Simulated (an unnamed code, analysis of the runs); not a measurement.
# Scatterers in a linear C chain, part 2 of 3

Wanted: T(E), conductance and thermopower of the chain with each of a few defects.

unnamed code; DFT PBEsol, plane waves, PAW; relaxation of a chain's period (the session's first sound run).

So far, transmission at the energy nearest the Fermi level, one spin: step 5 (transmission between the leads, 17 atoms, defect Cl placed …) 1.07. Also channels at the energy nearest the Fermi level, one spin: step 3 (bands of the perfect wire) 2.

**6. Conductance and thermopower from T(E), 17 atoms**

This step: Landauer integrals over the computed T(E), interpolated linearly between its energies (analysis of the runs above).

Conductance and thermopower are moments of T(E) over the thermal window; sliding the window along E stands for a gate that leaves T(E) rigid.

Numbers from this step:

| Item | Value |
| --- | --- |
| conductance at 300 K, interpolated from T(E) | 1.066 G₀ |
| thermopower at 300 K | -0.1658 μV/K |
| Lorenz number over L0 | 0.9989 |

T(E) held rigid; rough near sharp steps of T(E). Table of conductance at 300 K by shift of the leads' level:

| shift of the leads' level (eV) | conductance at 300 K (G₀) |
| --- | --- |
| -1.65 | 0.842 |
| -1.55 | 0.864 |
| -1.40 | 0.893 |
| -1.30 | 0.912 |
| -1.20 | 0.930 |
| -1.10 | 0.947 |
| -0.95 | 0.971 |
| -0.85 | 0.987 |
| -0.75 | 1.00 |
| -0.65 | 1.01 |
| -0.50 | 1.03 |
| -0.40 | 1.04 |
| -0.30 | 1.05 |
| -0.15 | 1.06 |
| -0.05 | 1.06 |
| 0.05 | 1.07 |
| 0.15 | 1.07 |
| 0.30 | 1.07 |
| 0.40 | 1.07 |
| 0.50 | 1.06 |
| 0.65 | 1.06 |
| 0.75 | 1.06 |
| 0.85 | 1.06 |
| 0.95 | 1.06 |
| 1.10 | 1.06 |
| 1.20 | 1.06 |
| 1.30 | 1.07 |
| 1.40 | 1.07 |
| 1.55 | 1.09 |
| 1.65 | 1.10 |

T(E) held rigid; rough near sharp steps of T(E). The thermopower at 300 K by shift of the leads' level:

| shift of the leads' level (eV) | thermopower at 300 K (μV/K) |
| --- | --- |
| -1.65 | -2.02 |
| -1.55 | -1.78 |
| -1.45 | -1.61 |
| -1.40 | -1.55 |
| -1.30 | -1.45 |
| -1.20 | -1.37 |
| -1.10 | -1.30 |
| -1.05 | -1.27 |
| -0.95 | -1.20 |
| -0.85 | -1.12 |
| -0.75 | -1.03 |
| -0.65 | -0.937 |
| -0.60 | -0.884 |
| -0.50 | -0.771 |
| -0.40 | -0.651 |
| -0.30 | -0.526 |
| -0.20 | -0.401 |
| -0.15 | -0.340 |
| -0.05 | -0.221 |
| 0.05 | -0.113 |
| 0.15 | -0.0187 |
| 0.20 | 0.0221 |
| 0.30 | 0.0897 |
| 0.40 | 0.136 |
| 0.50 | 0.159 |
| 0.60 | 0.159 |
| 0.65 | 0.150 |
| 0.75 | 0.115 |
| 0.85 | 0.0577 |
| 0.95 | -0.0197 |
| 1.05 | -0.115 |
| 1.10 | -0.168 |
| 1.20 | -0.285 |
| 1.30 | -0.410 |
| 1.40 | -0.542 |
| 1.45 | -0.609 |
| 1.55 | -0.743 |
| 1.65 | -0.874 |

The two levels move by half the bias each and T(E) is held rigid. Table of current from the zero-bias T(E) by bias:

| bias (V) | current from the zero-bias T(E) (μA) |
| --- | --- |
| 0.000 | 0 |
| 0.100 | 8.26 |
| 0.200 | 16.5 |
| 0.300 | 24.8 |
| 0.400 | 33.0 |
| 0.500 | 41.2 |
| 0.600 | 49.5 |
| 0.700 | 57.7 |
| 0.800 | 65.8 |
| 0.900 | 74.0 |
| 1.000 | 82.1 |
| 1.100 | 90.2 |
| 1.200 | 98.3 |
| 1.300 | 106 |
| 1.400 | 114 |
| 1.500 | 122 |
| 1.600 | 130 |
| 1.700 | 138 |
| 1.800 | 146 |
| 1.900 | 154 |
| 2.000 | 162 |

By hand, Mott's formula: S = −(π²k²T/3e) d ln T/dE, and π²k²T/3e = 7.33 μV/K × eV at 300 K. The computed T is 1.06 at -0.075 eV and 1.07 at +0.065 eV, so d ln T/dE ≈ 0.0233 per eV and S ≈ -0.170 μV/K, against -0.166 from the integrals.

The thermopower is -0.166 μV/K. The Lorenz ratio is 1.00, where the Wiedemann-Franz law gives 1. Moving the level by up to 0.1 eV either way gives -0.28 to -0.064 μV/K.

**7. The open system, 16 atoms, defect one atom moved sideways, not relaxed**

This step: DFT PBEsol, plane waves, PAW; transmission of a junction in a chain (unnamed code).

System of this step: linear C chain, one atom moved sideways, not relaxed. The cell holds 16 atoms: 16 C. Its edges and angles: a = 7.500 Å, b = 7.500 Å, c = 20.498 Å, α = 90.0°, β = 90.0°, γ = 90.0°. Regions: held atoms, 8 atoms (8 C); free atoms, 8 atoms (8 C). Vacuum lies along a and b. The structure's axis is c.

The transmission is computed for this geometry in the same way.

File input.yaml:

```yaml
crystal:
  lattice:
    - [7.5, 0.0, 0.0]
    - [0.0, 7.5, 0.0]
    - [0.0, 0.0, 20.4980740246]
  atoms:
    - { symbol: C, position: [0.5, 0.5, 0.0] }
    - { symbol: C, position: [0.5, 0.5, 0.0625] }
    - { symbol: C, position: [0.5, 0.5, 0.125] }
    - { symbol: C, position: [0.5, 0.5, 0.1875] }
    - { symbol: C, position: [0.5, 0.5, 0.25] }
    - { symbol: C, position: [0.5, 0.5, 0.3125] }
    - { symbol: C, position: [0.5, 0.5, 0.375] }
    - { symbol: C, position: [0.5, 0.5, 0.4375] }
    - { symbol: C, position: [0.553333333, 0.5, 0.5] }
    - { symbol: C, position: [0.5, 0.5, 0.5625] }
    - { symbol: C, position: [0.5, 0.5, 0.625] }
    - { symbol: C, position: [0.5, 0.5, 0.6875] }
    - { symbol: C, position: [0.5, 0.5, 0.75] }
    - { symbol: C, position: [0.5, 0.5, 0.8125] }
    - { symbol: C, position: [0.5, 0.5, 0.875] }
    - { symbol: C, position: [0.5, 0.5, 0.9375] }
kpoints:
  mp_grid: { grid: [1, 1, 6] }
scf:
  occupations: { method: fermi_dirac, width: 0.05 }
hamiltonian:
  xc: pbesol
output:
  transmission:
    e_range: [-2, 2]
    de: 0.035
    kmesh: [1, 1]
    reduced_basis: true
    leads: [[15, 0]]
  dos: { projected: true, e_range: [-4, 3] }
  write_potential: true
  write_density: true
  volumetric_format: npy
```

The run is started by

```console
$ dft run input.yaml --threads 4 --pin off --max-ram 8192MiB --backend cpu --events-out ev --progress --plain --runs-dir out
```

Run time: 16 s. Hardware: 4 threads of Intel Xeon Platinum 8259CL at 2.50GHz (Skylake/Cascade Lake), shared host; peak memory 1.3 GiB.

This step gave:

```
energy at zero smearing                                      : -3928.8578 eV
transmission at the energy nearest the Fermi level, one spin : 1.989
step of the lead's Hamiltonian                               : 4.2 meV
conductance of the junction                                  : 1.989 G₀
```

Table of transmission, one spin by energy, zero at the Fermi level:

| energy (eV) | transmission, one spin |
| --- | --- |
| -2.000 | 1.99 |
| -1.790 | 1.99 |
| -1.615 | 1.99 |
| -1.405 | 1.99 |
| -1.195 | 1.99 |
| -0.985 | 1.99 |
| -0.810 | 1.99 |
| -0.600 | 1.99 |
| -0.390 | 1.99 |
| -0.215 | 1.99 |
| -0.005 | 1.99 |
| 0.205 | 1.99 |
| 0.415 | 1.98 |
| 0.590 | 1.98 |
| 0.800 | 1.97 |
| 1.010 | 1.97 |
| 1.185 | 1.96 |
| 1.395 | 1.96 |
| 1.605 | 1.95 |
| 1.815 | 1.94 |

The open channels of the lead, one spin stays at 2 for energy from -2 to 1.99 eV.

Projected DOS an atom over height of the atomic layer and energy from the Fermi level. Layers: C C C C C C C C C C C C C C C C (hydrogen named only where alone); broadened by a Gaussian of 0.15 eV, since few k-points sample the long cell.

Ten even steps from '_' (0.127 states/eV) to '@' (0.481 states/eV), each cell a mean:
```
..____________......____________
__..__..__....__==__....__..__..
__::__::........==........::__::
..::..::........--........::..::
..::..::..::..::--::..::..::..::
..::..::..::..::::::..::..::..::
..............::--::............
::..::..::..::::==::::..::..::..
::..::::::::::::==::::::::::::..
::::::::::::::------::::::::::::
::..::::::::..::--::..::::::::..
::::::::::::::::==::::::::::::::
::--::--::::----++----::::--::--
----------------++--------------
----------------==--------------
--------------==++==------------
--====--====--==**==--====--====
--====--====--++##++--====--====
============--++**++--==========
**==--**++--++******++--++**--==
%%++--**##====%%@@%%====##**--++
**==--++**--==##%%##==--**++--==
```
Columns: height of the atomic layer (Å) from 0 to 19.2; rows upwards: energy from the Fermi level (eV) from -3.98 to 1.47.

The conductance is 1.99 G₀, with 2 channels a spin open in the lead. The lead's Hamiltonian steps by 4.2 meV, which the program lets pass, though it counts in the error estimate.

**8. Landauer integrals, 16 atoms**

This step: Landauer integrals over the computed T(E), interpolated linearly between its energies (analysis of the runs above).

This step gave:

| Quantity | Value |
| --- | --- |
| conductance at 300 K, interpolated from T(E) | 1.989 G₀ |
| thermopower at 300 K | 0.03200 μV/K |
| Lorenz number over L0 | 0.9994 |

T(E) held rigid; rough near sharp steps of T(E). The conductance at 300 K by shift of the leads' level:

| shift of the leads' level (eV) | conductance at 300 K (G₀) |
| --- | --- |
| -1.65 | 1.99 |
| -1.55 | 1.99 |
| -1.45 | 1.99 |
| -1.40 | 1.99 |
| -1.30 | 1.99 |
| -1.20 | 1.99 |
| -1.10 | 1.99 |
| -1.05 | 1.99 |
| -0.95 | 1.99 |
| -0.85 | 1.99 |
| -0.75 | 1.99 |
| -0.65 | 1.99 |
| -0.60 | 1.99 |
| -0.50 | 1.99 |
| -0.40 | 1.99 |
| -0.30 | 1.99 |
| -0.20 | 1.99 |
| -0.15 | 1.99 |
| -0.05 | 1.99 |
| 0.05 | 1.99 |
| 0.15 | 1.99 |
| 0.20 | 1.99 |
| 0.30 | 1.99 |
| 0.40 | 1.98 |
| 0.50 | 1.98 |
| 0.60 | 1.98 |
| 0.65 | 1.98 |
| 0.75 | 1.98 |
| 0.85 | 1.97 |
| 0.95 | 1.97 |
| 1.05 | 1.97 |
| 1.10 | 1.97 |
| 1.20 | 1.96 |
| 1.30 | 1.96 |
| 1.40 | 1.96 |
| 1.45 | 1.95 |
| 1.55 | 1.95 |
| 1.65 | 1.95 |

T(E) held rigid; rough near sharp steps of T(E). Table of thermopower at 300 K by shift of the leads' level:

| shift of the leads' level (eV) | thermopower at 300 K (μV/K) |
| --- | --- |
| -1.6 | 0.00225 |
| -1.4 | 0.00170 |
| -1.2 | 4.0e-4 |
| -1.0 | 5.1e-5 |
| -0.8 | 0.00157 |
| -0.6 | 0.00515 |
| -0.4 | 0.0113 |
| -0.2 | 0.0201 |
| 0.0 | 0.0320 |
| 0.2 | 0.0465 |
| 0.4 | 0.0633 |
| 0.6 | 0.0815 |
| 0.8 | 0.0992 |
| 1.0 | 0.116 |
| 1.2 | 0.130 |
| 1.4 | 0.142 |
| 1.6 | 0.153 |

The two levels move by half the bias each and T(E) is held rigid. Table of current from the zero-bias T(E) by bias:

| bias (V) | current from the zero-bias T(E) (μA) |
| --- | --- |
| 0.000 | 0 |
| 0.100 | 15.4 |
| 0.200 | 30.8 |
| 0.300 | 46.2 |
| 0.400 | 61.6 |
| 0.500 | 77.0 |
| 0.600 | 92.4 |
| 0.700 | 108 |
| 0.800 | 123 |
| 0.900 | 139 |
| 1.000 | 154 |
| 1.100 | 169 |
| 1.200 | 185 |
| 1.300 | 200 |
| 1.400 | 216 |
| 1.500 | 231 |
| 1.600 | 246 |
| 1.700 | 262 |
| 1.800 | 277 |
| 1.900 | 292 |
| 2.000 | 308 |

The thermopower is 0.0320 μV/K. The Lorenz ratio is 1.00, where the Wiedemann-Franz law gives 1. Moving the level by up to 0.1 eV either way gives 0.026 to 0.039 μV/K.

**9. Relaxation of the scattering region, 16 atoms, defect one C replaced by P**

This step: DFT PBEsol, plane waves, PAW; relaxation of a junction in a chain, ends held (unnamed code).

System of this step: linear C chain, one C replaced by P. The cell holds 16 atoms: 15 C and 1 P. Its edges and angles: a = 7.500 Å, b = 7.500 Å, c = 21.056 Å, α = 90.0°, β = 90.0°, γ = 90.0°. Regions: held atoms, 7 atoms (7 C); free atoms, 9 atoms (8 C and 1 P). Vacuum lies along a and b. The structure's axis is c.

9 atoms at the defect are free to relax, while 7 stay where the perfect chain has them, so that the ends still repeat as a lead.

File input.yaml:

```yaml
crystal:
  lattice:
    - [7.5, 0.0, 0.0]
    - [0.0, 7.5, 0.0]
    - [0.0, 0.0, 21.0560740246]
  atoms:
    - { symbol: C, position: [0.5, 0.5, 0.0] }
    - { symbol: C, position: [0.5, 0.5, 0.060843708] }
    - { symbol: C, position: [0.5, 0.5, 0.121687417] }
    - { symbol: C, position: [0.5, 0.5, 0.182531125] }
    - { symbol: C, position: [0.5, 0.5, 0.243374833] }
    - { symbol: C, position: [0.5, 0.5, 0.304218542] }
    - { symbol: C, position: [0.5, 0.5, 0.36506225] }
    - { symbol: C, position: [0.5, 0.5, 0.425905958] }
    - { symbol: P, position: [0.5, 0.5, 0.5] }
    - { symbol: C, position: [0.5, 0.5, 0.574094042] }
    - { symbol: C, position: [0.5, 0.5, 0.63493775] }
    - { symbol: C, position: [0.5, 0.5, 0.695781458] }
    - { symbol: C, position: [0.5, 0.5, 0.756625167] }
    - { symbol: C, position: [0.5, 0.5, 0.817468875] }
    - { symbol: C, position: [0.5, 0.5, 0.878312583] }
    - { symbol: C, position: [0.5, 0.5, 0.939156292] }
kpoints:
  mp_grid: { grid: [1, 1, 3] }
scf:
  occupations: { method: fermi_dirac, width: 0.05 }
hamiltonian:
  xc: pbesol
relax:
  constraints: [{ sites: [0, 1, 2, 3, 13, 14, 15] }]
  f_tol: 0.03
  max_steps: 40
```

Run time: 7.9 s. Hardware: 4 threads; peak memory 1.2 GiB.

Step by step:

| step | energy less that of the first step (eV) | largest force component (eV/Å) |
| --- | --- | --- |
| 1 | 0.0000 | 0.6301 |
| 2 | -0.0121 | 0.3054 |
| 3 | -0.0141 | 0.0236 |
| 4 | -0.0141 | 0.0217 |

The run keeps the 16 symmetry operations that it works with, so distortions that break them were not tested.

The atoms that moved most (Å):

| atom | dx | dy | dz | length |
| --- | --- | --- | --- | --- |
| C7 | 0.000 | 0.000 | -0.013 | 0.013 |
| C11 | 0.000 | 0.000 | 0.013 | 0.013 |
| C8 | 0.000 | 0.000 | -0.013 | 0.013 |
| C10 | 0.000 | 0.000 | 0.013 | 0.013 |
| C6 | 0.000 | 0.000 | -0.007 | 0.007 |
| C12 | 0.000 | 0.000 | 0.007 | 0.007 |
| C5 | 0.000 | 0.000 | -0.006 | 0.006 |
| C13 | 0.000 | 0.000 | 0.006 | 0.006 |

Numbers from this step:

* energy at zero smearing: -4420.6094 eV

The largest force component on a free atom ends at 0.022 eV/Å, under the limit of 0.03. P ends nearest to C at 1.57 Å and C at 1.57 Å.

**10. The open system, 16 atoms, defect one C replaced by P**

This step: DFT PBEsol, plane waves, PAW; transmission of a junction in a chain (unnamed code).

File input.yaml:

```yaml
crystal:
  lattice:
    - [7.5, 0.0, 0.0]
    - [0.0, 7.5, 0.0]
    - [0.0, 0.0, 21.0560740246]
  atoms:
    - { symbol: C, position: [0.5, 0.5, 0.0] }
    - { symbol: C, position: [0.5, 0.5, 0.060843708] }
    - { symbol: C, position: [0.5, 0.5, 0.121687417] }
    - { symbol: C, position: [0.5, 0.5, 0.182531125] }
    - { symbol: C, position: [0.5, 0.5, 0.2430975099] }
    - { symbol: C, position: [0.5, 0.5, 0.3039003698] }
    - { symbol: C, position: [0.5, 0.5, 0.364427055] }
    - { symbol: C, position: [0.5, 0.5, 0.4253077731] }
    - { symbol: P, position: [0.5, 0.5, 0.5] }
    - { symbol: C, position: [0.5, 0.5, 0.5746922269] }
    - { symbol: C, position: [0.5, 0.5, 0.635572945] }
    - { symbol: C, position: [0.5, 0.5, 0.6960996302] }
    - { symbol: C, position: [0.5, 0.5, 0.7569024901] }
    - { symbol: C, position: [0.5, 0.5, 0.817468875] }
    - { symbol: C, position: [0.5, 0.5, 0.878312583] }
    - { symbol: C, position: [0.5, 0.5, 0.939156292] }
kpoints:
  mp_grid: { grid: [1, 1, 6] }
scf:
  occupations: { method: fermi_dirac, width: 0.05 }
hamiltonian:
  xc: pbesol
output:
  transmission:
    e_range: [-2, 2]
    de: 0.035
    kmesh: [1, 1]
    reduced_basis: true
    leads: [[15, 0]]
  dos: { projected: true, e_range: [-4, 3] }
  write_potential: true
  write_density: true
  volumetric_format: npy
```

The job ended after 15 s (4 threads; peak memory 1.7 GiB).

This step gave:

- energy at zero smearing: -4420.5912 eV
- transmission at the energy nearest the Fermi level, one spin: 1.955
- step of the lead's Hamiltonian: 6.4 meV
- conductance of the junction: 1.955 G₀

Transmission, one spin against energy, zero at the Fermi level:

| energy (eV) | transmission, one spin |
| --- | --- |
| -2.00 | 1.87 |
| -1.90 | 1.88 |
| -1.79 | 1.89 |
| -1.69 | 1.90 |
| -1.58 | 1.90 |
| -1.48 | 1.91 |
| -1.37 | 1.92 |
| -1.23 | 1.93 |
| -1.12 | 1.93 |
| -1.02 | 1.94 |
| -0.92 | 1.94 |
| -0.81 | 1.94 |
| -0.70 | 1.95 |
| -0.60 | 1.95 |
| -0.49 | 1.95 |
| -0.39 | 1.95 |
| -0.28 | 1.95 |
| -0.18 | 1.95 |
| -0.07 | 1.95 |
| -0.01 | 1.95 |
| 0.07 | 1.96 |
| 0.17 | 1.96 |
| 0.28 | 1.96 |
| 0.38 | 1.96 |
| 0.48 | 1.96 |
| 0.59 | 1.96 |
| 0.69 | 1.96 |
| 0.80 | 1.97 |
| 0.91 | 1.97 |
| 1.01 | 1.97 |
| 1.11 | 1.97 |
| 1.22 | 1.98 |
| 1.36 | 1.98 |
| 1.47 | 1.99 |
| 1.57 | 1.99 |
| 1.68 | 1.99 |
| 1.78 | 1.99 |
| 1.89 | 2.00 |
| 1.99 | 2.00 |

The open channels of the lead, one spin stays at 2 for energy from -2 to 1.99 eV.

Projected DOS an atom over height of the atomic layer and energy from the Fermi level. Layers: C C C C C C C C P C C C C C C C (hydrogen named only where alone); broadened by a Gaussian of 0.15 eV, since few k-points sample the long cell.

Ten even steps from '_' (0.09 states/eV) to '@' (2.24 states/eV), each cell a mean:
```
______________--@@--____________
________________--______________
________________________________
________________________________
________________________________
________________..______________
________________..______________
________________________________
__..__________________________..
________________..______________
__..____________..____________..
________________..______________
________________________________
..__..____..__..__..__..____..__
..____..__..____..____..__..____
..________..____..____..________
______________..__..____________
__....__....__......__....__....
__....__....__..::..__....__....
________________..______________
::..__....____::..::____....__..
::..__::::..__::::::__..::::__..
```
Columns: height of the atomic layer (Å) from 0 to 19.8 (not evenly spaced); rows upwards: energy from the Fermi level (eV) from -3.98 to 1.47.

The conductance is 1.95 G₀, with 2 channels a spin open in the lead. The lead's Hamiltonian steps by 6.4 meV, which the program lets pass, though it counts in the error estimate.

**11. Landauer integrals, 16 atoms (run 2)**

This step: Landauer integrals over the computed T(E), interpolated linearly between its energies (analysis of the runs above).

Numbers from this step:

| Quantity | Value |
| --- | --- |
| conductance at 300 K, interpolated from T(E) | 1.955 G₀ |
| thermopower at 300 K | -0.02557 μV/K |

T(E) held rigid; rough near sharp steps of T(E). Table of conductance at 300 K by shift of the leads' level:

| shift of the leads' level (eV) | conductance at 300 K (G₀) |
| --- | --- |
| -1.6 | 1.90 |
| -1.4 | 1.92 |
| -1.2 | 1.93 |
| -1.0 | 1.94 |
| -0.8 | 1.94 |
| -0.6 | 1.95 |
| -0.4 | 1.95 |
| -0.2 | 1.95 |
| 0.0 | 1.95 |
| 0.2 | 1.96 |
| 0.4 | 1.96 |
| 0.6 | 1.96 |
| 0.8 | 1.97 |
| 1.0 | 1.97 |
| 1.2 | 1.98 |
| 1.4 | 1.98 |
| 1.6 | 1.99 |

(Continued in part 3 of 3.)

[Logs are printed without paths, hosts, clocks, repeated set-up lines and the standing remarks that a program may print on its own settings, such as how far it seeks lower states.]

[Hosts, paths, dates, database ids (printed as entryN), source tags and the programs' standing remarks are cut or masked in the printed files.]
